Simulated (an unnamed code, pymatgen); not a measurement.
**What cell gives these lines?**

A single-phase powder gives the lines below with Mo Kα1 X-rays, λ = 0.7093 Å. It contains Co and Fe. Its calculated density is 9.04 g/cm³.

The pattern is calculated, not measured: kinematic powder X-ray diffraction, neutral independent atoms without anomalous dispersion, Lorentz-polarisation factor of an unpolarised beam without monochromator (pymatgen; isotropic B of 0.73 Å² (Co) and 0.96 Å² (Fe)). In this Laue class inequivalent planes fall at the same angle; a line is named by one strong member, which may differ between radiations. Listed are lines of intensity 1 or more between 2° and 40°.

| 2θ (°) | I |
| --- | --- |
| 20.174 | 33.9 |
| 20.298 | 100.0 |
| 23.443 | 62.5 |
| 33.316 | 16.8 |
| 33.471 | 16.6 |
| 39.258 | 8.3 |
| 39.393 | 16.3 |
| 39.460 | 8.1 |

Find the lattice, the cell and the symmetry.

The lines index on hexagonal axes, where 1/d² = 4(h² + hk + k²)/(3a²) + l²/c². Least squares over the listed lines gives 4/(3a²) = 0.219750 and 1/c² = 0.027098 Å⁻².

```
2θ (°)  1/d² obs  hkl  1/d² calc
20.174   0.24389  003    0.24389
20.298   0.24686  101    0.24685
23.443   0.32814  012    0.32814
33.316   0.65332  104    0.65332
33.471   0.65924  110    0.65925
39.258   0.89721  015    0.89721
39.393   0.90314  113    0.90314
39.460   0.90610  021    0.90610
```

Cell: a = 2.4632 Å, c = 6.0747 Å; volume 31.9 Å³.

A caution: the listed lines alone also index on a primitive cell 3 times smaller. The lines that need the cell above are too weak to be listed or lie outside the range, so it follows only from the chemistry or from better data.

In the true cell: In the true structure no condition holds for general hkl: the lattice is primitive. The space group sets no further condition on zones or rows. Absences alone leave P3, P-3, P312, P321, P3m1, P31m, P-31m, P-3m1, P6, P-6, P6/m, P622, P6mm, P-6m2, P-62m and P6/mmm; intensities must choose among them. The listed lines don't settle it: they also obey conditions that the true group lacks (for one, hkl: -h+k+l=3n), since the lines that break them are weak, overlapped or out of range. Groups such as R3, R-3, R32, R3m, R-3m, P3_1, P3_2 and P3_112, each with conditions of its own, can't be excluded from this list.

The cell's mass is ρV/1.6605 = 174 u, which 1 × FeCo2 (173.71 u each) matches.

The pattern was computed from this structure, FeCo₂, P-3m1 (no. 164):

```
site  atom    x    y       z
  2d    Co  2/3  1/3  0.3371
  1a    Fe    0    0       0
```

A made-up structure: cell and coordinates come from a PBEsol relaxation of a made-up starting structure.

What the underlying runs cost (FeCo2), all on 4 threads of Arm Neoverse V1, shared host:

| program | run | level | atoms | k-mesh | cutoff | wall time |
| --- | --- | --- | --- | --- | --- | --- |
| pymatgen | X-ray powder pattern | – | – | – | – | 1.5 s |
| unnamed code | cell relaxation | PBEsol, spin-polarised | 3 | 12×12×5 | 420 eV | 37 s |

[Logs are printed without paths, hosts, clocks, repeated set-up lines and the standing remarks that a program may print on its own settings, such as how far it seeks lower states.]

[A formula made up here can match a known compound.]
